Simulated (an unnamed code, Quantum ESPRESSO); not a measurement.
# Evanescent states of CsCaF3, cubic perovskite type, lattice constant set to 4.672 Å, part 2 of 4

How good a tunnel barrier is CsCaF3, cubic perovskite type, lattice constant set to 4.672 Å?

Quantum ESPRESSO 7.5; plane-wave DFT, PBE, GBRV ultrasoft pseudopotentials; cross-check by the unnamed code with PAW datasets.

So far. Step 2 (Self-consistent run): The run needed 10 iterations to bring the estimated error under 1e-09 Ry.

The structure was built from a prototype and need not be the compound's stable phase.

### Step 3. Complex band structure

Level of this step: complex band structure by pwcond; plane-wave DFT, PBE, GBRV ultrasoft pseudopotentials (Quantum ESPRESSO).

ikind = 0 solves one period of the crystal for all kz, real and complex, at each energy and k across. ewind and epsproj trim the two-dimensional plane-wave basis; nz1 sets the subslabs.

cbs.in

```
&inputcond
  outdir = './out'
  prefixl = 'scf'
  band_file = 'cbs'
  ikind = 0
  ewind = 4.0
  epsproj = 1e-05
  nz1 = 7
  energy0 = 6.9
  denergy = -0.23
/
4
  0.00000000 0.00000000 1.00000000
  0.50000000 0.00000000 1.00000000
  0.50000000 0.50000000 1.00000000
  0.25000000 0.00000000 1.00000000
40
```

Launch:

```sh
$ OMP_NUM_THREADS=1 mpirun -n 2 pwcond.x -in cbs.in > cbs.out
```

Log:

```text
[banner, memory and clock lines left out]
Program PWCOND v.7.5 starts

          URL

     ./out/scf.save/

     IMPORTANT: XC functional enforced from input :
     Exchange-correlation= PBE
                           (   1   4   3   4   0   0   0)
     Any further DFT definition will be discarded
     Please, verify this is what you really want

     Check: negative core charge=   -0.000001
     Reading collected, re-writing distributed wavefunctions

===== INPUT FILE containing the left lead =====

     GEOMETRY:

     lattice parameter (alat)  =       8.8288  a.u.
     the volume                =     688.1848 (a.u.)^3
     the cross section         =      77.9477 (a.u.)^2
     l of the unit cell        =       1.0000 (alat)
     number of atoms/cell      =            5
     number of atomic types    =            3

     crystal axes: (cart. coord. in units of alat)
               a(1) = (  1.0000  0.0000  0.0000 )
               a(2) = (  0.0000  1.0000  0.0000 )
               a(3) = (  0.0000  0.0000  1.0000 )

   Cartesian axes

     site n.     atom                  positions (alat units)
          1        Cs     tau(  1)=(  0.0000  0.0000  1.0000  )
          2        F      tau(  2)=(  0.5000  0.5000  1.0000  )
          3        Ca     tau(  3)=(  0.5000  0.5000  0.5000  )
          4        F      tau(  4)=(  0.5000  0.0000  0.5000  )
          5        F      tau(  5)=(  0.0000  0.5000  0.5000  )

     nr1s                      =           36
     nr2s                      =           36
     nr3s                      =           36
     nr1sx                     =           36
     nr2sx                     =           36
     nr3sx                     =           36
     nr1                       =           40
     nr2                       =           40
     nr3                       =           40
     nr1x                      =           40
     nr2x                      =           40
     nr3x                      =           40

 _______________________________
  Radii of nonlocal spheres:

     type       ibeta     ang. mom.          radius (alat units)
       Cs         1         0                    0.2624
       Cs         2         0                    0.2624
       Cs         3         1                    0.2624
       Cs         4         1                    0.2624
       Cs         5         2                    0.2624
       Cs         6         2                    0.2624
       F          1         0                    0.1599
       F          2         0                    0.1599
       F          3         1                    0.1599
       F          4         1                    0.1599
       Ca         1         0                    0.2279
       Ca         2         0                    0.2279
       Ca         3         1                    0.2279
       Ca         4         1                    0.2279
       Ca         5         2                    0.2279
       Ca         6         2                    0.2279
----- General information -----

----- Complex band structure calculation -----

     nrx                       =           36
     nry                       =           36
     nz1                       =            7

     energy0               =         6.9E+00
     denergy               =        -2.3E-01
     nenergy               =         40
     ecut2d                =         4.0E+01
     ewind                 =         4.0E+00
     epsproj               =         1.0E-05

     number of k_|| points=    4
                       cryst. coord.
        k(    1) = (   0.0000000   0.0000000), wk =   0.2500000
        k(    2) = (   0.5000000   0.0000000), wk =   0.2500000
        k(    3) = (   0.5000000   0.5000000), wk =   0.2500000
        k(    4) = (   0.2500000   0.0000000), wk =   0.2500000
----- Information about left lead -----

     nocros                   =           26
     noins                    =           34
     norb                     =           86
     norbf                    =           86
     nrz                      =           36

      iorb      type   ibeta   ang. mom.   m       position (alat)
        1        1       1        0        1   taunew(   1)=(  0.0000  0.0000  0.0000)
        2        1       2        0        1   taunew(   2)=(  0.0000  0.0000  0.0000)
        3        1       3        1        1   taunew(   3)=(  0.0000  0.0000  0.0000)
        4        1       3        1        2   taunew(   4)=(  0.0000  0.0000  0.0000)
        5        1       3        1        3   taunew(   5)=(  0.0000  0.0000  0.0000)
        6        1       4        1        1   taunew(   6)=(  0.0000  0.0000  0.0000)
        7        1       4        1        2   taunew(   7)=(  0.0000  0.0000  0.0000)
        8        1       4        1        3   taunew(   8)=(  0.0000  0.0000  0.0000)
        9        1       5        2        1   taunew(   9)=(  0.0000  0.0000  0.0000)
       10        1       5        2        2   taunew(  10)=(  0.0000  0.0000  0.0000)
       11        1       5        2        3   taunew(  11)=(  0.0000  0.0000  0.0000)
       12        1       5        2        4   taunew(  12)=(  0.0000  0.0000  0.0000)
       13        1       5        2        5   taunew(  13)=(  0.0000  0.0000  0.0000)
       14        1       6        2        1   taunew(  14)=(  0.0000  0.0000  0.0000)
       15        1       6        2        2   taunew(  15)=(  0.0000  0.0000  0.0000)
       16        1       6        2        3   taunew(  16)=(  0.0000  0.0000  0.0000)
       17        1       6        2        4   taunew(  17)=(  0.0000  0.0000  0.0000)
       18        1       6        2        5   taunew(  18)=(  0.0000  0.0000  0.0000)
       19        2       1        0        1   taunew(  19)=(  0.5000  0.5000  0.0000)
       20        2       2        0        1   taunew(  20)=(  0.5000  0.5000  0.0000)
       21        2       3        1        1   taunew(  21)=(  0.5000  0.5000  0.0000)
       22        2       3        1        2   taunew(  22)=(  0.5000  0.5000  0.0000)
       23        2       3        1        3   taunew(  23)=(  0.5000  0.5000  0.0000)
       24        2       4        1        1   taunew(  24)=(  0.5000  0.5000  0.0000)
       25        2       4        1        2   taunew(  25)=(  0.5000  0.5000  0.0000)
       26        2       4        1        3   taunew(  26)=(  0.5000  0.5000  0.0000)
       27        3       1        0        1   taunew(  27)=(  0.5000  0.5000  0.5000)
       28        3       2        0        1   taunew(  28)=(  0.5000  0.5000  0.5000)
       29        3       3        1        1   taunew(  29)=(  0.5000  0.5000  0.5000)
       30        3       3        1        2   taunew(  30)=(  0.5000  0.5000  0.5000)
       31        3       3        1        3   taunew(  31)=(  0.5000  0.5000  0.5000)
       32        3       4        1        1   taunew(  32)=(  0.5000  0.5000  0.5000)
       33        3       4        1        2   taunew(  33)=(  0.5000  0.5000  0.5000)
       34        3       4        1        3   taunew(  34)=(  0.5000  0.5000  0.5000)
       35        3       5        2        1   taunew(  35)=(  0.5000  0.5000  0.5000)
       36        3       5        2        2   taunew(  36)=(  0.5000  0.5000  0.5000)
       37        3       5        2        3   taunew(  37)=(  0.5000  0.5000  0.5000)
       38        3       5        2        4   taunew(  38)=(  0.5000  0.5000  0.5000)
       39        3       5        2        5   taunew(  39)=(  0.5000  0.5000  0.5000)
       40        3       6        2        1   taunew(  40)=(  0.5000  0.5000  0.5000)
       41        3       6        2        2   taunew(  41)=(  0.5000  0.5000  0.5000)
       42        3       6        2        3   taunew(  42)=(  0.5000  0.5000  0.5000)
       43        3       6        2        4   taunew(  43)=(  0.5000  0.5000  0.5000)
       44        3       6        2        5   taunew(  44)=(  0.5000  0.5000  0.5000)
       45        2       1        0        1   taunew(  45)=(  0.5000  0.0000  0.5000)
       46        2       2        0        1   taunew(  46)=(  0.5000  0.0000  0.5000)
       47        2       3        1        1   taunew(  47)=(  0.5000  0.0000  0.5000)
       48        2       3        1        2   taunew(  48)=(  0.5000  0.0000  0.5000)
       49        2       3        1        3   taunew(  49)=(  0.5000  0.0000  0.5000)
       50        2       4        1        1   taunew(  50)=(  0.5000  0.0000  0.5000)
       51        2       4        1        2   taunew(  51)=(  0.5000  0.0000  0.5000)
       52        2       4        1        3   taunew(  52)=(  0.5000  0.0000  0.5000)
       53        2       1        0        1   taunew(  53)=(  0.0000  0.5000  0.5000)
       54        2       2        0        1   taunew(  54)=(  0.0000  0.5000  0.5000)
       55        2       3        1        1   taunew(  55)=(  0.0000  0.5000  0.5000)
       56        2       3        1        2   taunew(  56)=(  0.0000  0.5000  0.5000)
       57        2       3        1        3   taunew(  57)=(  0.0000  0.5000  0.5000)
       58        2       4        1        1   taunew(  58)=(  0.0000  0.5000  0.5000)
       59        2       4        1        2   taunew(  59)=(  0.0000  0.5000  0.5000)
       60        2       4        1        3   taunew(  60)=(  0.0000  0.5000  0.5000)
       61        1       1        0        1   taunew(  61)=(  0.0000  0.0000  1.0000)
       62        1       2        0        1   taunew(  62)=(  0.0000  0.0000  1.0000)
       63        1       3        1        1   taunew(  63)=(  0.0000  0.0000  1.0000)
       64        1       3        1        2   taunew(  64)=(  0.0000  0.0000  1.0000)
       65        1       3        1        3   taunew(  65)=(  0.0000  0.0000  1.0000)
       66        1       4        1        1   taunew(  66)=(  0.0000  0.0000  1.0000)
       67        1       4        1        2   taunew(  67)=(  0.0000  0.0000  1.0000)
       68        1       4        1        3   taunew(  68)=(  0.0000  0.0000  1.0000)
       69        1       5        2        1   taunew(  69)=(  0.0000  0.0000  1.0000)
       70        1       5        2        2   taunew(  70)=(  0.0000  0.0000  1.0000)
       71        1       5        2        3   taunew(  71)=(  0.0000  0.0000  1.0000)
       72        1       5        2        4   taunew(  72)=(  0.0000  0.0000  1.0000)
       73        1       5        2        5   taunew(  73)=(  0.0000  0.0000  1.0000)
       74        1       6        2        1   taunew(  74)=(  0.0000  0.0000  1.0000)
       75        1       6        2        2   taunew(  75)=(  0.0000  0.0000  1.0000)
       76        1       6        2        3   taunew(  76)=(  0.0000  0.0000  1.0000)
       77        1       6        2        4   taunew(  77)=(  0.0000  0.0000  1.0000)
       78        1       6        2        5   taunew(  78)=(  0.0000  0.0000  1.0000)
       79        2       1        0        1   taunew(  79)=(  0.5000  0.5000  1.0000)
       80        2       2        0        1   taunew(  80)=(  0.5000  0.5000  1.0000)
       81        2       3        1        1   taunew(  81)=(  0.5000  0.5000  1.0000)
       82        2       3        1        2   taunew(  82)=(  0.5000  0.5000  1.0000)
       83        2       3        1        3   taunew(  83)=(  0.5000  0.5000  1.0000)
       84        2       4        1        1   taunew(  84)=(  0.5000  0.5000  1.0000)
       85        2       4        1        2   taunew(  85)=(  0.5000  0.5000  1.0000)
       86        2       4        1        3   taunew(  86)=(  0.5000  0.5000  1.0000)
 ngper, shell number =          241          35
 ngper, n2d =          241         163
---  E-Ef =    6.9000000  k =    0.0000000   0.0000000
---  ie =          1  ik =          1
 Nchannels of the left tip =            1
 Right moving states:
   k1(2pi/a)   k2(2pi/a)   E-Ef (eV)
   0.1572284   0.0000000   6.9000000
 Left moving states:
   k1(2pi/a)   k2(2pi/a)   E-Ef (eV)
  -0.1572284   0.0000000   6.9000000

---  E-Ef =    6.6700000  k =    0.0000000   0.0000000
---  ie =          2  ik =          1
 Nchannels of the left tip =            1
 Right moving states:
   k1(2pi/a)   k2(2pi/a)   E-Ef (eV)
   0.0870608   0.0000000   6.6700000
 Left moving states:
   k1(2pi/a)   k2(2pi/a)   E-Ef (eV)
  -0.0870608   0.0000000   6.6700000
[... further energies and points left out ...]
---  E-Ef =   -1.8400000  k =    0.2500000   0.0000000
---  ie =         39  ik =          4
 Nchannels of the left tip =            0
 Right moving states:
   k1(2pi/a)   k2(2pi/a)   E-Ef (eV)
 Left moving states:
   k1(2pi/a)   k2(2pi/a)   E-Ef (eV)

---  E-Ef =   -2.0700000  k =    0.2500000   0.0000000
---  ie =         40  ik =          4
 Nchannels of the left tip =            0
 Right moving states:
   k1(2pi/a)   k2(2pi/a)   E-Ef (eV)
 Left moving states:
   k1(2pi/a)   k2(2pi/a)   E-Ef (eV)

Note: The following floating-point exceptions are signalling: IEEE_UNDERFLOW_FLAG
Note: The following floating-point exceptions are signalling: IEEE_UNDERFLOW_FLAG
```

Numbers from this step:

| Quantity | Value |
| --- | --- |
| peak of the smallest κ at the zone centre | 0.475 Å⁻¹ |
| energy of the peak at the zone centre | 2.76 eV |

K across = (0, 0) in the cell's reciprocal vectors; values within 0.0025 1/Å of each other count once, columns are sorted by size at each energy, a dash where no further value was kept. Im kz of the slowest decaying states against energy, zero at the highest filled level of the SCF mesh:

| energy (eV) | decay 1 (Å⁻¹) | decay 2 (Å⁻¹) | decay 3 (Å⁻¹) |
| --- | --- | --- | --- |
| -2.07 | 0.418 | 0.688 | 0.728 |
| -1.84 | 0.364 | 0.659 | 0.679 |
| -1.61 | 0.291 | 0.62 | 0.623 |
| -1.38 | 0.169 | 0.557 | 0.568 |
| -1.15 | 0.477 | 0.493 | 0.744 |
| -0.92 | 0.359 | 0.371 | 0.655 |
| -0.69 | 0.076 | 0.199 | 0.264 |
| -0.46 | 0.188 | 0.28 | 0.296 |
| -0.23 | 0.289 | 0.332 | 0.372 |
| 0.00 | 0.143 | 0.303 | 0.433 |
| 0.46 | 0.318 | 0.507 | 0.593 |
| 0.69 | 0.359 | 0.531 | 0.632 |
| 0.92 | 0.389 | 0.549 | 0.663 |
| 1.15 | 0.412 | 0.562 | 0.687 |
| 1.38 | 0.43 | 0.572 | 0.707 |
| 1.61 | 0.445 | 0.579 | 0.722 |
| 1.84 | 0.456 | 0.585 | 0.734 |
| 2.07 | 0.464 | 0.588 | 0.743 |
| 2.30 | 0.47 | 0.59 | 0.75 |
| 2.53 | 0.473 | 0.591 | 0.755 |
| 2.76 | 0.475 | 0.591 | 0.758 |
| 2.99 | 0.474 | 0.589 | 0.759 |
| 3.22 | 0.471 | 0.587 | 0.758 |
| 3.45 | 0.466 | 0.584 | 0.756 |
| 3.68 | 0.46 | 0.581 | 0.753 |
| 3.91 | 0.451 | 0.577 | 0.748 |
| 4.14 | 0.441 | 0.571 | 0.741 |
| 4.37 | 0.428 | 0.565 | 0.734 |
| 4.83 | 0.395 | 0.55 | 0.708 |
| 5.06 | 0.375 | 0.541 | 0.691 |
| 5.29 | 0.352 | 0.53 | 0.673 |
| 5.52 | 0.325 | 0.517 | 0.653 |
| 5.75 | 0.292 | 0.502 | 0.631 |
| 5.98 | 0.252 | 0.485 | 0.607 |
| 6.21 | 0.2 | 0.465 | 0.58 |
| 6.44 | 0.12 | 0.442 | 0.55 |
| 6.67 | 0.414 | 0.515 | 0.559 |
| 6.90 | 0.382 | 0.476 | 0.527 |

K across = (0, 0) in the cell's reciprocal vectors. The Re kz of states that move upwards by energy, zero at the highest filled level of the SCF mesh:

| energy (eV) | channel 1 (Å⁻¹) | channel 2 (Å⁻¹) | channel 3 (Å⁻¹) |
| --- | --- | --- | --- |
| -2.07 | - | - | - |
| -1.61 | - | - | - |
| -1.15 | -0.466 | - | - |
| -0.69 | - | - | - |
| -0.46 | -0.409 | - | - |
| 0.00 | - | - | - |
| 0.46 | - | - | - |
| 0.92 | - | - | - |
| 1.38 | - | - | - |
| 1.84 | - | - | - |
| 2.30 | - | - | - |
| 2.53 | - | - | - |
| 2.99 | - | - | - |
| 3.45 | - | - | - |
| 3.91 | - | - | - |
| 4.37 | - | - | - |
| 4.83 | - | - | - |
| 5.29 | - | - | - |
| 5.52 | - | - | - |
| 5.98 | - | - | - |
| 6.44 | - | - | - |
| 6.90 | 0.211 | - | - |

K across = (1/2, 0) in the cell's reciprocal vectors; values within 0.0025 1/Å of each other count once, columns are sorted by size at each energy, a dash where no further value was kept. Table of Im kz of the slowest decaying states by energy, zero at the highest filled level of the SCF mesh:

| energy (eV) | decay 1 (Å⁻¹) | decay 2 (Å⁻¹) | decay 3 (Å⁻¹) |
| --- | --- | --- | --- |
| -2.07 | 0.395 | 0.576 | 0.632 |
| -1.84 | 0.33 | 0.563 | 0.566 |
| -1.61 | 0.222 | 0.476 | 0.55 |
| -1.38 | 0.357 | 0.525 | 0.594 |
| -1.15 | 0.123 | 0.142 | 0.362 |
| -0.92 | 0.363 | 0.432 | 0.451 |
| -0.69 | 0.234 | 0.29 | 0.332 |
| -0.46 | 0.07 | 0.227 | 1.11 |
| -0.23 | 0.121 | 0.157 | 0.319 |
| 0.00 | 0.098 | 0.281 | 0.347 |
| 0.46 | 0.387 | 0.567 | 0.621 |
| 0.69 | 0.419 | 0.616 | 0.668 |
| 0.92 | 0.445 | 0.653 | 0.706 |
| 1.15 | 0.465 | 0.682 | 0.738 |
| 1.38 | 0.483 | 0.704 | 0.765 |
| 1.61 | 0.497 | 0.722 | 0.789 |
| 1.84 | 0.51 | 0.736 | 0.807 |
| 2.07 | 0.52 | 0.747 | 0.818 |
| 2.30 | 0.529 | 0.755 | 0.788 |
| 2.53 | 0.536 | 0.76 | 0.764 |
| 2.76 | 0.542 | 0.744 | 0.763 |
| 2.99 | 0.547 | 0.727 | 0.764 |
| 3.22 | 0.55 | 0.71 | 0.763 |
| 3.45 | 0.553 | 0.695 | 0.76 |
| 3.68 | 0.555 | 0.68 | 0.755 |
| 3.91 | 0.555 | 0.664 | 0.749 |
| 4.14 | 0.555 | 0.649 | 0.741 |
| 4.37 | 0.554 | 0.633 | 0.732 |
| 4.83 | 0.55 | 0.6 | 0.709 |
| 5.06 | 0.546 | 0.582 | 0.695 |
| 5.29 | 0.542 | 0.564 | 0.679 |
| 5.52 | 0.536 | 0.545 | 0.662 |
| 5.75 | 0.525 | 0.53 | 0.642 |
| 5.98 | 0.503 | 0.523 | 0.621 |
| 6.21 | 0.481 | 0.515 | 0.598 |
| 6.44 | 0.457 | 0.505 | 0.572 |
| 6.67 | 0.43 | 0.495 | 0.543 |
| 6.90 | 0.402 | 0.483 | 0.511 |

K across = (1/2, 1/2) in the cell's reciprocal vectors; values within 0.0025 1/Å of each other count once, columns are sorted by size at each energy, a dash where no further value was kept. Table of Im kz of the slowest decaying states by energy, zero at the highest filled level of the SCF mesh:

| energy (eV) | decay 1 (Å⁻¹) | decay 2 (Å⁻¹) | decay 3 (Å⁻¹) |
| --- | --- | --- | --- |
| -2.07 | 0.375 | 0.38 | 0.656 |
| -1.84 | 0.293 | 0.353 | 0.636 |
| -1.38 | 0.246 | 0.463 | 0.576 |
| -1.15 | 0.104 | 0.139 | 0.53 |
| -0.92 | 0.464 | 0.842 | 0.945 |
| -0.46 | 0.163 | 0.166 | 0.407 |
| -0.23 | 0.055 | 0.272 | 0.318 |
| 0.00 | 0.334 | 0.409 | 0.807 |
| 0.46 | 0.413 | 0.452 | 0.534 |
| 0.69 | 0.44 | 0.516 | 0.584 |
| 0.92 | 0.462 | 0.563 | 0.629 |
| 1.38 | 0.497 | 0.626 | 0.709 |
| 1.61 | 0.51 | 0.648 | 0.747 |
| 1.84 | 0.521 | 0.665 | 0.784 |
| 2.30 | 0.539 | 0.69 | 0.859 |
| 2.53 | 0.545 | 0.698 | 0.897 |
| 2.99 | 0.555 | 0.708 | 0.974 |
| 3.22 | 0.558 | 0.71 | 1.01 |
| 3.45 | 0.56 | 0.71 | 1.03 |
| 3.91 | 0.562 | 0.705 | 0.966 |
| 4.14 | 0.561 | 0.7 | 0.927 |
| 4.37 | 0.559 | 0.694 | 0.89 |
| 4.83 | 0.554 | 0.678 | 0.824 |
| 5.06 | 0.549 | 0.667 | 0.793 |
| 5.29 | 0.544 | 0.656 | 0.763 |
| 5.75 | 0.53 | 0.628 | 0.706 |
| 5.98 | 0.521 | 0.612 | 0.677 |
| 6.21 | 0.51 | 0.594 | 0.649 |
| 6.67 | 0.484 | 0.553 | 0.59 |
| 6.90 | 0.468 | 0.529 | 0.559 |

K across = (1/4, 0) in the cell's reciprocal vectors; values within 0.0025 1/Å of each other count once, columns are sorted by size at each energy, a dash where no further value was kept. Im kz of the slowest decaying states against energy, zero at the highest filled level of the SCF mesh:

| energy (eV) | decay 1 (Å⁻¹) | decay 2 (Å⁻¹) | decay 3 (Å⁻¹) |
| --- | --- | --- | --- |
| -2.07 | 0.409 | 0.688 | 0.719 |
| -1.84 | 0.352 | 0.658 | 0.662 |
| -1.61 | 0.271 | 0.586 | 0.627 |
| -1.38 | 0.108 | 0.494 | 0.58 |
| -1.15 | 0.368 | 0.514 | 0.566 |
| -0.92 | 0.29 | 0.406 | 0.48 |
| -0.69 | 0.142 | 0.215 | 0.369 |
| -0.46 | 0.111 | 0.18 | 0.238 |
| -0.23 | 0.165 | 0.181 | 0.325 |
| 0.00 | 0.262 | 0.342 | 0.386 |
| 0.46 | 0.373 | 0.579 | 0.604 |
| 0.69 | 0.405 | 0.637 | 0.645 |
| 0.92 | 0.431 | 0.678 | 0.759 |
| 1.15 | 0.452 | 0.703 | 0.713 |
| 1.38 | 0.469 | 0.724 | 0.74 |
| 1.61 | 0.483 | 0.741 | 0.76 |
| 1.84 | 0.495 | 0.73 | 0.754 |
| 2.07 | 0.505 | 0.712 | 0.765 |
| 2.30 | 0.513 | 0.698 | 0.773 |
| 2.53 | 0.519 | 0.685 | 0.779 |
| 2.76 | 0.524 | 0.674 | 0.783 |
| 2.99 | 0.527 | 0.662 | 0.786 |
| 3.22 | 0.529 | 0.651 | 0.786 |
| 3.45 | 0.529 | 0.64 | 0.786 |
| 3.68 | 0.527 | 0.629 | 0.784 |
| 3.91 | 0.524 | 0.618 | 0.78 |
| 4.14 | 0.519 | 0.607 | 0.775 |
| 4.37 | 0.512 | 0.596 | 0.769 |
| 4.83 | 0.492 | 0.574 | 0.754 |
| 5.06 | 0.478 | 0.564 | 0.744 |
| 5.29 | 0.462 | 0.553 | 0.733 |
| 5.52 | 0.443 | 0.541 | 0.72 |
| 5.75 | 0.421 | 0.529 | 0.707 |
| 5.98 | 0.397 | 0.516 | 0.691 |
| 6.21 | 0.368 | 0.501 | 0.674 |
| 6.44 | 0.335 | 0.484 | 0.656 |
| 6.67 | 0.295 | 0.465 | 0.636 |
| 6.90 | 0.244 | 0.442 | 0.613 |

(Continued in part 3 of 4.)

[Logs are printed without paths, hosts, clocks, repeated set-up lines and the standing remarks that a program may print on its own settings, such as how far it seeks lower states.]

[Hosts, paths, dates, database ids (printed as entryN), source tags and the programs' standing remarks are cut or masked in the printed files.]

[Maps of the electrostatic potential energy from the unnamed code leave out the sawtooth potential of an applied field or a dipole correction, so their vacuum need not be flat; planar profiles and work functions include it.]
